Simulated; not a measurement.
# 1T-IrS2 bilayer (AA) in a perpendicular field

Wanted: the out-of-plane response of the 1T-IrS2 bilayer (AA). A positive field points along +c.

Program: an electronic-structure code. Level of theory: plane-wave DFT, r2SCAN-D4, built-in PAW. Results are calculated unless marked as measured.

### Step 1. The starting structure

The cell holds 6 atoms: 4 S and 2 Ir. Cell: a = 3.352 Å, b = 3.352 Å, c = 47.556 Å, α = 90.0°, β = 90.0°, γ = 120.0°. Regions: layer 1: 1T-IrS2, 3 atoms (2 S and 1 Ir); layer 2: 1T-IrS2, 3 atoms (2 S and 1 Ir). Vacuum lies along c.

### Step 2. Relaxation

The starting cell is a guess, so the in-plane lattice and the atoms are relaxed first, with the slab cut off from its images along the normal.

input.yaml

```yaml
crystal:
  lattice:
    - [3.351707, 0.0, 0.0]
    - [-1.6758535, 2.902663408, 0.0]
    - [0.0, 0.0, 47.5555104748]
  atoms:
    - { symbol: S, position: [0.6666666667, 0.3333333333, 0.4132013263] }
    - { symbol: Ir, position: [0.0, 0.0, 0.4408296202], spin: 1.0 }
    - { symbol: S, position: [0.3333333333, 0.6666666667, 0.468457914] }
    - { symbol: S, position: [0.6666666667, 0.3333333333, 0.531542086] }
    - { symbol: Ir, position: [0.0, 0.0, 0.5591703798], spin: -1.0 }
    - { symbol: S, position: [0.3333333333, 0.6666666667, 0.5867986737] }
  periodic: [true, true, false]
magnetization:
  spin_polarized: true
kpoints:
  mp_grid: { grid: [12, 12, 1] }
hamiltonian:
  xc: r2scan
  dispersion: d4
scf:
  occupations: { method: fermi_dirac, width: 0.05 }
  convergence: { dr2_threshold: 1.0e-09 }
relax:
  f_tol: 0.004
  max_steps: 90
  cell: {}
output:
  write_potential: true
  write_density: true
  volumetric_format: npy
```

On the command line:

```sh
> dft run input.yaml --threads 4 --pin off --max-ram 12288MiB --backend cpu --events-out ev --progress --plain --runs-dir out
```

Numbers of over 12 decimals in the logs are rounded to 6 here.

Log:

```text
Warning: relax.cell: scf.convergence.dr2_threshold = 1e-9 eV is looser than the 1.80037630051e-10 eV advised for a relaxation that steers and ends on the stress (1e-10 eV for each atom of the cell: 6, times the square of relax.cell.stress_2d_tol = 0.05 N/m over 18.3 Å (the atoms' height at the walk's start and 5 Å past either face), 2.739e-2 GPa, over a crystal's default 0.05). What an SCF threshold leaves in a stress goes as its square root, and in the free energy as the threshold itself, and one threshold admits the most on a small cell: [figures from the program's tests cut] Set scf.convergence.dr2_threshold to 1.80037630051e-10 eV or tighter. [rest of the remark cut]
Engine: dft, aarch64-unknown-linux-gnu
Pseudopotentials: kind: paw
Pseudopotential: S, paw, valence charge 6, recommended cutoff 500 eV (meta_gga), S.paw
Pseudopotential: Ir, paw, valence charge 17, recommended cutoff 500 eV (meta_gga), Ir.paw
Functional definition: r2SCAN
  parameter k0 = 0.174
  parameter k1 = 0.065
  parameter a1 = 4.9479
  exchange = r2scan_x(k0 = k0, k1 = k1, a1 = a1)
  correlation = r2scan_c
Crystal: 6 atoms, lattice volume = 462.662 Å³
Basis set: ecut = 500 eV, 11609 PW (Γ), exchange–correlation on 100×100×1440 points (64 copies of the dense FFT grid, shifted against one another)
Bands: 36, of which v1, the nominal top of the filled ones, is band 29 counted from 1 (28 counted from 0)
Symmetry: 6 space group operations
Space group: P3m1 (ITA 156), of the structure as read, at distance tolerance 7.7e-5 Å
Magnetic group: BNS 164.87 (UNI 1317), of the structure as read, at distance tolerance 7.7e-5 Å
k-points: 19 of 144 (time reversal used)
Non-local potential: S, projectors of the file, l = 0: 2, l = 1: 2, l = 2: 2
Non-local potential: Ir, projectors of the file, l = 0: 3, l = 1: 2, l = 2: 2, l = 3: 1
PAW form: soft (Blöchl's): semilocal exchange-correlation on the pseudo side does not see the compensation charge
PAW frozen core: S, regenerated for the run's functional (the file was generated under x = pbe(κ = 0.804, μ = 0.219515), c = pbe(β = 0.066725))
PAW frozen core: Ir, regenerated for the run's functional (the file was generated under x = pbe(κ = 0.804, μ = 0.219515), c = pbe(β = 0.066725))
PAW one-centre angular grid: S, 302 points (default); XC on 160 Gauss nodes
PAW one-centre angular grid: Ir, 590 points (default); XC on 160 Gauss nodes
Initial density: superposition of atomic densities (neutral atoms: chi_scale 0, normalization atom)
Starting moments: Σ|m| = 2 μB on 2 of 6 sites
Starting magnetic order: antiferromagnet; an inversion exchanges its spin sublattices: spin-degenerate at every k-point
Initial wavefunctions: pseudopotential atomic-orbital guess
Functional: x = r2scan, c = r2scan; τ floored in thin density (d = 2e-4 eV/Å³)
iter 1 solved again at ethr=1.90e-3 eV; its pass at ethr=3.10e-3 eV (dr2=1.10e0 eV) is discarded
SCF iter   1: F=—  HF=-27522.034581 eV  |F-HF|=—  |Δ(HF+E_count)|=         —  Δρ=1.28e-2 (↑1.28e-2 ↓1.28e-2)  dr2=1.16e0  dr2_τ=5.96e-2  dr2_m=6.35e-2  M=-0.001 μB ∫|m|=1.724 μB  β_m=0.30  ethr=1.90e-3  ⟨swp⟩=3.2  Hψ=14028  notcnv=0
Mixer restart at iter 1: flushing history
preconditioner: auto → LDOS  [metal: Δε(μ)=0.081 eV  Ē_g=9.334 eV  σ=0.050 eV  W_gap=0.36  n_scr=28 (ndim 8)  ℏωp=11.2 eV  f_vac=0.747  D(μ)=3.83/eV (n_scr^D=18)]
spin=Collinear: LDOS preconditioning applied to the charge; magnetization (m = ρ↑ − ρ↓) channel mixes plain (no charge-response kernel on spin).
SCF iter   2: F=—  HF=-27522.392532 eV  |F-HF|=—  |Δ(HF+E_count)|=   3.58e-1  Δρ=9.31e-3 (↑9.31e-3 ↓9.31e-3)  dr2=5.50e-1  dr2_τ=8.24e-3  dr2_m=3.71e-2  M=0.000 μB ∫|m|=1.729 μB  β_m=0.30  ethr=1.90e-3  ⟨swp⟩=3.0  Hψ=2872  notcnv=0  defer=8  κ⁻¹=1.0e0(r=1)
SCF iter   3: F=—  HF=-27522.823769 eV  |F-HF|=—  |Δ(HF+E_count)|=   4.31e-1  Δρ=4.98e-3 (↑4.98e-3 ↓4.97e-3)  dr2=1.77e-1  dr2_τ=2.53e-3  dr2_m=2.19e-2  M=0.000 μB ∫|m|=1.679 μB  β_m=0.30  ethr=9.49e-4  ⟨swp⟩=2.7  Hψ=2565  notcnv=0  defer=76  κ⁻¹=1.9e-1(r=2)
SCF iter   4: F=—  HF=-27523.020684 eV  |F-HF|=—  |Δ(HF+E_count)|=         —  Δρ=3.01e-3 (↑3.01e-3 ↓3.01e-3)  dr2=1.03e-2  dr2_τ=2.40e-3  dr2_m=3.60e-2  M=0.000 μB ∫|m|=1.433 μB  β_m=0.30  ethr=3.05e-4  ⟨swp⟩=3.4  Hψ=2838  notcnv=0  defer=76  κ⁻¹=1.9e-1(r=2)
SCF iter   5: F=—  HF=-27523.025187 eV  |F-HF|=—  |Δ(HF+E_count)|=   4.50e-3  Δρ=2.27e-3 (↑2.27e-3 ↓2.27e-3)  dr2=4.21e-3  dr2_τ=1.83e-4  dr2_m=2.09e-2  M=0.000 μB ∫|m|=1.403 μB  β_m=0.30  ethr=1.77e-5  ⟨swp⟩=3.2  Hψ=2901  notcnv=0  defer=76  κ⁻¹=1.5e-2(r=3)
SCF iter   6: F=—  HF=-27523.032797 eV  |F-HF|=—  |Δ(HF+E_count)|=   7.61e-3  Δρ=9.95e-4 (↑9.95e-4 ↓9.94e-4)  dr2=6.08e-4  dr2_τ=6.85e-5  dr2_m=3.99e-3  M=-0.000 μB ∫|m|=1.328 μB  β_m=0.30  ethr=7.26e-6  ⟨swp⟩=2.8  Hψ=3074  notcnv=0  defer=76  κ⁻¹=3.6e-3(r=4)
SCF iter   7: F=—  HF=-27523.035210 eV  |F-HF|=—  |Δ(HF+E_count)|=   2.41e-3  Δρ=3.90e-4 (↑3.90e-4 ↓3.90e-4)  dr2=4.71e-4  dr2_τ=2.00e-5  dr2_m=5.18e-4  M=0.000 μB ∫|m|=1.269 μB  β_m=0.30  ethr=1.05e-6  ⟨swp⟩=3.3  Hψ=3459  notcnv=0  defer=76  κ⁻¹=1.1e-3(r=5)
SCF iter   8: F=—  HF=-27523.036024 eV  |F-HF|=—  |Δ(HF+E_count)|=   8.14e-4  Δρ=2.79e-4 (↑2.79e-4 ↓2.79e-4)  dr2=2.54e-4  dr2_τ=5.63e-6  dr2_m=2.84e-4  M=0.000 μB ∫|m|=1.249 μB  β_m=0.30  ethr=8.13e-7  ⟨swp⟩=2.9  Hψ=2663  notcnv=0  defer=76  κ⁻¹=1.2e-4(r=6)
SCF iter   9: F=—  HF=-27523.036324 eV  |F-HF|=—  |Δ(HF+E_count)|=   2.99e-4  Δρ=1.37e-4 (↑1.37e-4 ↓1.37e-4)  dr2=7.17e-5  dr2_τ=3.21e-6  dr2_m=6.29e-5  M=0.000 μB ∫|m|=1.211 μB  β_m=0.30  ethr=4.38e-7  ⟨swp⟩=2.5  Hψ=2721  notcnv=0  defer=76  κ⁻¹=1.8e-5(r=7)
SCF iter  10: F=—  HF=-27523.036422 eV  |F-HF|=—  |Δ(HF+E_count)|=   9.86e-5  Δρ=8.13e-5 (↑8.13e-5 ↓8.13e-5)  dr2=6.87e-6  dr2_τ=8.38e-7  dr2_m=2.42e-5  M=0.000 μB ∫|m|=1.189 μB  β_m=0.30  ethr=1.24e-7  ⟨swp⟩=3.0  Hψ=3191  notcnv=0  defer=76  κ⁻¹=4.9e-6(r=8)
SCF iter  11: F=—  HF=-27523.036467 eV  |F-HF|=—  |Δ(HF+E_count)|=   4.47e-5  Δρ=3.87e-5 (↑3.86e-5 ↓3.87e-5)  dr2=7.63e-6  dr2_τ=2.28e-7  dr2_m=5.27e-6  M=0.000 μB ∫|m|=1.163 μB  β_m=0.30  ethr=1.18e-8  ⟨swp⟩=4.6  Hψ=4229  notcnv=0  defer=76  κ⁻¹=4.4e-6(r=8)
SCF iter  12: F=—  HF=-27523.036470 eV  |F-HF|=—  |Δ(HF+E_count)|=   2.78e-6  Δρ=2.41e-5 (↑2.40e-5 ↓2.41e-5)  dr2=8.49e-7  dr2_τ=3.50e-8  dr2_m=2.15e-6  M=0.000 μB ∫|m|=1.161 μB  β_m=0.30  ethr=1.18e-8  ⟨swp⟩=3.0  Hψ=2883  notcnv=0  defer=76  κ⁻¹=2.1e-5(r=8)
[...]
SCF iter   7: F=—  HF=-27523.525511 eV  |F-HF|=—  |Δ(HF+E_count)|=   5.37e-6  Δρ=4.11e-7 (↑4.11e-7 ↓4.10e-7)  dr2=9.48e-9  dr2_τ=8.72e-11  dr2_m=2.47e-12  M=-0.000 μB ∫|m|=0.000 μB  β_m=0.36  ethr=7.81e-11  ⟨swp⟩=4.4  Hψ=3726  notcnv=0  κ⁻¹=2.6e-5(r=6)
SCF iter   8: F=—  HF=-27523.525511 eV  |F-HF|=—  |Δ(HF+E_count)|=   9.53e-8  Δρ=4.11e-7 (↑4.09e-7 ↓4.11e-7)  dr2=1.50e-9  dr2_τ=9.93e-11  dr2_m=1.35e-12  M=-0.000 μB ∫|m|=0.000 μB  β_m=0.30  ethr=1.63e-11  ⟨swp⟩=2.8  Hψ=2609  notcnv=0  κ⁻¹=8.9e-6(r=7)
SCF iter   9: F=—  HF=-27523.525511 eV  |F-HF|=—  |Δ(HF+E_count)|=   2.05e-7  Δρ=1.71e-7 (↑1.71e-7 ↓1.71e-7)  dr2=2.70e-10  dr2_τ=4.83e-12  dr2_m=8.06e-13  M=-0.000 μB ∫|m|=0.000 μB  β_m=0.30  ethr=2.58e-12  ⟨swp⟩=3.6  Hψ=3057  notcnv=0  κ⁻¹=2.1e-6(r=8)
iter 10 met the thresholds in force, and the SCF goes on: an eigenvalue changes by 2.30 meV, over its tolerance of 1.04 meV (output.eigenvalues, Limitations)
SCF iter  10: F=-27523.525511 eV  HF=-27523.525511 eV  |F-HF|=4.85e-9  |Δ(HF+E_count)|=   1.30e-9  Δρ=7.77e-8 (↑7.77e-8 ↓7.75e-8)  dr2=1.19e-10  dr2_τ=4.08e-12  dr2_m=3.20e-13  M=-0.000 μB ∫|m|=0.000 μB  β_m=1.00  ethr=1.00e-12  ⟨swp⟩=14.1  Hψ=11673  notcnv=0  κ⁻¹=2.6e-6(r=8)
iter 11 met the thresholds in force, and the SCF goes on: an eigenvalue changes by 2.07 meV, over its tolerance of 1.01 meV (output.eigenvalues, Limitations)
SCF iter  11: F=-27523.525511 eV  HF=-27523.525511 eV  |F-HF|=2.75e-9  |Δ(HF+E_count)|=   2.31e-9  Δρ=3.20e-8 (↑3.20e-8 ↓3.18e-8)  dr2=1.05e-11  dr2_τ=1.11e-12  dr2_m=1.29e-13  M=-0.000 μB ∫|m|=0.000 μB  β_m=1.00  ethr=1.00e-12  ⟨swp⟩=7.8  Hψ=8295  notcnv=0
Mixer restart at iter 11: flushing history
SCF iter  12: F=-27523.525511 eV  HF=-27523.525511 eV  |F-HF|=1.75e-10  |Δ(HF+E_count)|=   2.66e-9  Δρ=8.64e-8 (↑8.64e-8 ↓8.58e-8)  dr2=3.78e-10  dr2_τ=6.80e-12  dr2_m=5.79e-14  M=-0.000 μB ∫|m|=0.000 μB  ethr=1.00e-12  ⟨swp⟩=9.6  Hψ=9346  notcnv=0
the starting moments were not kept: the SCF closed with an absolute magnetisation of 3.5e-6 μB, where they sum to 2 μB in size (2 sites). That is at most 0.1 of that sum. Measured as dr2_m measures the in/out step, that magnetisation stands 1.1e-12 eV from none, at or under the dr2_threshold of 1.0e-9 eV: it is no larger than a step whose dr2_m would equal this threshold.
SCF 8 converged in 12 iterations: F = -27523.525511 eV  dr2 = 3.78e-10
relax step   8: F+E_penalty+E_count = -27523.52551080 eV  Δ(F+E_penalty+E_count) = -3.586e-3 eV  max|allowed force component| = 2.055e-3 eV/Å  Δτ_max = 0.0000 Å  P = +0.024 N/m  Ω = 506.671 Å³  fix = [c, alpha, beta]  reactions: c +0.000 N/m  stress off target by 2.37e-2 N/m on what of the cell is left free  SCF on the basis re-selected at this cell (its energy is not comparable with the rows above)  (12 SCF iters)
basis re-selected at this cell: Δ(F+E_penalty+E_count) = -3.586e-3 eV, ΔP = +0.013 N/m vs the last step (what re-selecting the basis moved, of the pressure what is left beyond the Pulay correction that the steps carried, after the strain that the cell walked since its last selection, with what the two solves' SCF thresholds leave and, on support functions, any second-order correction that the steps lacked; it is no measure of the basis error at this ecutwfc). The dense FFT grid was sized anew with the basis: this SCF ran on 27×27×360 points, the steps before it on 25×25×360, so part of this shift can come from that change (see relax.cell in the input reference). [rest of the remark cut]
WARN: The output density's exchange-correlation potential varies sharply where the density is thin. Do not read a vacuum level from v_tot or v_xc, or from such a field of the output density. On a cell that repeats whose density bears no net charge and no dipole along the vacuum's axis use v_es (v_loc + v_h of the components); under efield.dipole_correction with no amplitude use v_es + v_field, which holds any externa [...]
SCF converged after 12 iterations
Stability not checked: this state was not tested for a lower state beside it, because the mixer in use, unlike msr1, does not test its closes by its own steps (another_mixer; see scf.mixing.algorithm and scf.lower_state_search)
an eigenvalue changed by more than its tolerance at an iteration that met the thresholds in force, so the SCF went on 2 times, its first undamped step at iteration 11: the last check found none over its tolerance
Magnetization: -0.0000 μB (29.0000 up, 29.0000 down)
Absolute magnetization: 0.0000 μB (∫|ρ↑−ρ↓|, with the PAW one-centre terms)
Spin contamination: 0.0000 ħ² per cell (⟨S²⟩ above its minimum at these occupations)
Per-site moments (μB) at R_I (Å): [(-3.5533374274809946e-7, 0.975301), (-7.750353311172129e-7, 0.974895), (-2.4849438728705566e-7, 0.974895), (2.4176110107048086e-7, 0.974895), (7.474008208205377e-7, 0.974895), (3.4442021254600997e-7, 0.975301)]
Free energy (F): -27523.525511 eV
Harris-Foulkes:  -27523.525511 eV  (|F-HF|=1.75e-10)
Internal energy: -27523.480271 eV  (E = F + TS)
E sigma→0 (E₀):  -27523.502891 eV
Entropy (-TS):   -0.045240 eV (-7.540 meV/atom)
Fermi energy:    -6.082448 eV
--- Per-component energies (eV) ---
  E_band       = -1553.763101
  E_kinetic    = 1674.397097
  E_local      = -259331.483973  (includes V_loc(G=0)·N_el)
  E_nonlocal   = 262.074170
  E_hartree    = 128662.764212
  E_xc         = -876.266850
  E_vxc        = -1043.290737  (∫ρ·V_xc dr)
  E_paw        = -20937.707960  (= ΣΔE_a)
  E_vpaw       = -500.360183  (= ΣTr[D̂ρ^β])
  E_aug_tail   = -0.000021  (compensation charges beyond the density's cutoff)
  E_vtau       = 59.376270  (kinetic-family band-sum trace: ∫τ·v_τ [+ j·A + Jᵃ·Aᵃ] dr)
  E_ewald      = 123024.640929
  E_disp       = -0.825021  (pairwise vdW)
  E_core_change = -1.072854  (= ΣΔE_core)
  E_smearing   = -0.045240  (= −TS)
  E_closure    = -0.000000  (closes the sum)
  Σ components = -27523.525511   (vs F -27523.525511, Δ=0.00e0)
--- Forces (eV/Å), atoms counted from 1 ---
  atom   1  S      0.00000000    -0.00000000     0.00088420
  atom   2  Ir    -0.00000000     0.00000000    -0.00205395
  atom   3  S     -0.00000000     0.00000000     0.00092713
  atom   4  S      0.00000000    -0.00000000    -0.00092782
  atom   5  Ir     0.00000000    -0.00000000     0.00205531
  atom   6  S     -0.00000000     0.00000000    -0.00088470
  max |Σ_I F_I| component: 1.78e-7 eV/Å
--- 2D stress c σ (N/m, compression-positive) ---
        0.023679      -0.000000      -0.000000
       -0.000000       0.023679       0.000000
       -0.000000       0.000000       0.000000
  P = ½ c Tr σ = 0.0237 N/m
--- Band table (eV; the first three rows and the last of 38) ---
  k-point 0 ↑: bands = [... 25 lower, -6.7378, -6.6938, -6.6938, -6.5191, -5.6857, -2.4492, -2.4492, -1.9326, ... 3 higher]
  k-point 1 ↑: bands = [... 25 lower, -6.7425, -6.5874, -6.5427, -6.1270, -5.3836, -2.8744, -2.6050, -2.3945, ... 3 higher]
  k-point 2 ↑: bands = [... 25 lower, -6.5070, -6.4854, -6.3000, -5.9242, -5.2552, -3.3089, -3.1533, -2.8790, ... 3 higher]
  k-point 18 ↓: bands = [... 25 lower, -7.9631, -6.5020, -6.5020, -6.2167, -6.2167, -3.4238, -3.4238, -2.6838, ... 3 higher]
  the weakly bound empty levels are not read free of the cell's end (no_gap_told)
--- Relaxed structure (7 steps of the walk, 6 accepted, 1 SCFs on fresh bases) ---
  F+E_penalty+E_count = -27523.52551080 eV   max|allowed force component| = 2.055e-3 eV/Å   (the final SCF, on the basis selected at the relaxed cell)
  cell:  # Å, volume = 506.6710 Å³
    - [3.507497, 5.765386620140209e-18, 0]
    - [-1.753748, 3.037581, 0]
    - [0, 0, 47.5555104748]
  atoms:
    - { symbol: S, position: [0.666667, 0.333333, 0.423599] }
    - { symbol: Ir, position: [1.3282614172102246e-17, 0, 0.449262] }
    - { symbol: S, position: [0.333333, 0.666667, 0.474884] }
    - { symbol: S, position: [0.666667, 0.333333, 0.525116] }
    - { symbol: Ir, position: [-1.3282614414834492e-17, 0, 0.550738] }
    - { symbol: S, position: [0.333333, 0.666667, 0.576401] }
```

Wall time 10 min (4 threads of Arm Neoverse V1, shared host); peak memory 2.1 GiB; 40 min of CPU time.

The steps of the relaxation:

| step | energy less that of the first step (eV) | largest force component (eV/Å) | volume (Å³) |
| --- | --- | --- | --- |
| 1 | 0.0000 | 0.2445 | 462.66 |
| 2 | -0.3778 | 0.1995 | 500.77 |
| 3 | -0.4683 | 0.1069 | 505.42 |
| 4 | -0.4569 | 0.2436 | 506.27 |
| 5 | -0.4838 | 0.1126 | 506.64 |
| 6 | -0.4847 | 0.0740 | 506.64 |
| 7 | -0.4855 | 0.0021 | 506.67 |
| 8* | -0.4890 | 0.0021 | 506.67 |

Relaxation steps marked * repeat the geometry before them on a plane-wave basis chosen anew for their cell, so energy and pressure can jump there. Relaxation step 4 was tried and not accepted.

The run keeps the 6 symmetry operations that it works with, so distortions that break them were not tested.

| cell as run | before | after | change |
| --- | --- | --- | --- |
| a (Å) | 3.352 | 3.507 | +4.6 % |
| b (Å) | 3.352 | 3.507 | +4.6 % |

The atoms that moved most (Å, along periodic axes as changes of fractional coordinates times the final cell, across vacuum about the mean position):

| atom | dx | dy | dz | length |
| --- | --- | --- | --- | --- |
| S1 | 0.000 | 0.000 | 0.494 | 0.494 |
| S6 | 0.000 | 0.000 | -0.494 | 0.494 |
| Ir5 | 0.000 | 0.000 | -0.401 | 0.401 |
| Ir2 | 0.000 | 0.000 | 0.401 | 0.401 |
| S3 | 0.000 | 0.000 | 0.306 | 0.306 |
| S4 | 0.000 | 0.000 | -0.306 | 0.306 |

The relaxed structure:

```cif
data_structure
_symmetry_space_group_name_H-M 'P 1'
_symmetry_Int_Tables_number 1
_cell_length_a 3.5075
_cell_length_b 3.5075
_cell_length_c 47.5555
_cell_angle_alpha 90.000
_cell_angle_beta 90.000
_cell_angle_gamma 120.000
_cell_volume 506.67
loop_
_atom_site_label
_atom_site_type_symbol
_atom_site_fract_x
_atom_site_fract_y
_atom_site_fract_z
_atom_site_occupancy
S1 S 0.66667 0.33333 0.42360 1
Ir2 Ir 0.00000 0.00000 0.44926 1
S3 S 0.33333 0.66667 0.47488 1
S4 S 0.66667 0.33333 0.52512 1
Ir5 Ir 0.00000 0.00000 0.55074 1
S6 S 0.33333 0.66667 0.57640 1
```

Numbers from this step:

```yaml
energy_at_zero_smearing: -27523.5029 eV
```

The lattice constant a goes from 3.352 to 3.507 Å.

(Part 1 of 3 ends here.)

[Logs are printed without paths, hosts, clocks, repeated set-up lines and the standing remarks that a program may print on its own settings, such as how far it seeks lower states.]

[Hosts, paths, dates, database ids (printed as entryN), source tags and the programs' standing remarks are cut or masked in the printed files.]

[Maps of the electrostatic potential energy from the program leave out the sawtooth potential of an applied field or a dipole correction, so their vacuum need not be flat; planar profiles and work functions include it.]
